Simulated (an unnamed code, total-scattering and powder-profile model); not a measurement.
## GaSn3C3N: G(r) from the structure

Space group Pm (no. 6), a = 5.6759 Å, b = 3.4981 Å, c = 6.0185 Å, β = 90.14°.

| site | atom | x | y | z |
| --- | --- | --- | --- | --- |
| 1b | Sn | 0.9981 | 1/2 | 0.8344 |
| 1a | Sn | 0.4970 | 0 | 0.6650 |
| 1a | Sn | 0.9962 | 0 | 0.3251 |
| 1b | Ga | 0.4923 | 1/2 | 0.1601 |
| 1a | N | 0.6133 | 0 | 0.3201 |
| 1a | C | 0.1170 | 0 | 0.6610 |
| 1b | C | 0.6175 | 1/2 | 0.8421 |
| 1b | C | 0.1341 | 1/2 | 0.1676 |

The structure is made up (other elements in a known structure type) and was relaxed with DFT (r2SCAN) in that symmetry; it need not be stable.

G(r) = 4πr[ρ(r) − ρ₀] is calculated in real space: each pair gives a Gaussian of variance (Ui + Uj)(1 − δ₂/r² + Qbroad²r²) and weight bi bj/⟨b⟩², damped by exp(−(Qdamp r)²/2) and cut at Qmax. Settings: neutron weights, Uiso Sn 0.004, Ga 0.0052, N 0.0078, C 0.0071 Å², Qmax 40 Å⁻¹, Qdamp 0.017 Å⁻¹, Qbroad 0.02 Å⁻¹, δ₂ 0 Å², r up to 15.0 Å.

Predict G(r) up to 15 Å.

| maximum (Å) | G (Å⁻²) | heaviest pairs near it |
| --- | --- | --- |
| 2.14 | 4.7 | Sn–C 2.142 to 2.159 Å, 3.3 per Sn on average; Ga–N 2.111 Å, 2 per Ga on average; Sn–N 2.176 Å, 0.7 per Sn on average |
| 3.49 | 9.6 | C–C 3.448 to 3.518 Å, 8 per C on average; N–C 3.363 to 3.595 Å, 10 per N on average; Sn–Sn 3.433 to 3.529 Å, 8.7 per Sn on average |

Weights bi bj/⟨b⟩² an atom pair: Sn–Sn 0.81, Sn–Ga 0.95, Sn–N 1.22, Sn–C 0.87, Ga–Ga 1.11, Ga–N 1.43, Ga–C 1.02, N–N 1.84, N–C 1.30, C–C 0.93.

Maxima of clear prominence from the shortest distance on, r in Å (G in Å⁻²): 2.14 (4.7), 3.49 (9.6), 4.09 (3.9), 4.95 (3.9), 5.37 (1.2), 6.04 (5.3), 6.66 (2.7), 6.99 (0.7), 7.29 (2.7), 7.80 (1.9), 8.30 (1.3), 8.81 (0.9), 9.25 (3.3), 9.94 (2.8), 10.86 (5.0), 11.90 (2.4), 12.20 (1.8), 13.16 (2.3), 13.85 (1.3), 14.76 (2.7).

r in Å, G in Å⁻²: 0.90 -0.8, 1.00 -0.8, 1.10 -0.9, 1.20 -1.0, 1.30 -1.1, 1.40 -1.2, 1.50 -1.3, 1.60 -1.3, 1.70 -1.4, 1.80 -1.4, 1.90 -0.7, 2.00 1.6, 2.10 4.4, 2.20 3.7, 2.30 0.3, 2.40 -1.6, 2.50 -2.1, 2.60 -2.2, 2.70 -2.3, 2.80 -2.4, 2.90 -2.4, 3.00 -2.5, 3.10 -2.4, 3.20 -1.8, 3.30 0.8, 3.40 6.4, 3.50 9.5, 3.60 4.7, 3.70 -0.5, 3.80 -2.3, 3.90 -1.1, 4.00 2.3, 4.10 3.9, 4.20 1.1, 4.30 -2.1, 4.40 -3.5, 4.50 -3.7, 4.60 -3.7, 4.70 -3.0, 4.80 -0.3, 4.90 3.4, 5.00 3.1, 5.10 -0.3, 5.20 -1.5, 5.30 0.4, 5.40 1.1, 5.50 -1.2, 5.60 -2.8, 5.70 -3.2, 5.80 -2.9, 5.90 0.2, 6.00 4.8, 6.10 3.8, 6.20 -0.5, 6.30 -1.1, 6.40 0.2, 6.50 0.6, 6.60 2.1, 6.70 2.3, 6.80 -0.2, 6.90 -0.2, 7.00 0.7, 7.10 -0.1, 7.20 1.3, 7.30 2.7, 7.40 -0.1, 7.50 -3.0, 7.60 -3.1, 7.70 -0.4, 7.80 1.9, 7.90 -0.4, 8.00 -3.4, 8.10 -3.3, 8.20 -0.7, 8.30 1.3, 8.40 0.1, 8.50 -0.6, 8.60 -0.6, 8.70 0.1, 8.80 0.9, 8.90 0.6, 9.00 0.3, 9.10 0.8, 9.20 2.9, 9.30 2.9, 9.40 1.7, 9.50 0.3, 9.60 -2.0, 9.70 -2.2, 9.80 0.3, 9.90 2.5, 10.00 2.3, 10.10 -0.3, 10.20 -3.4, 10.30 -4.3, 10.40 -2.7, 10.50 -1.6, 10.60 -1.4, 10.70 0.8, 10.80 4.2, 10.90 4.7, 11.00 3.1, 11.10 1.8, 11.20 0.0, 11.30 -2.6, 11.40 -4.2, 11.50 -3.4, 11.60 -2.2, 11.70 -1.4, 11.80 0.7

Cost of the run (unnamed code, cell relaxation, r2SCAN, GaSn3C3N, 8 atoms, k-mesh 5×8×5, cutoff 500 eV): 2.2 min of wall time on 4 threads of Arm Neoverse V1, shared host.

[A formula made up here can match a known compound.]
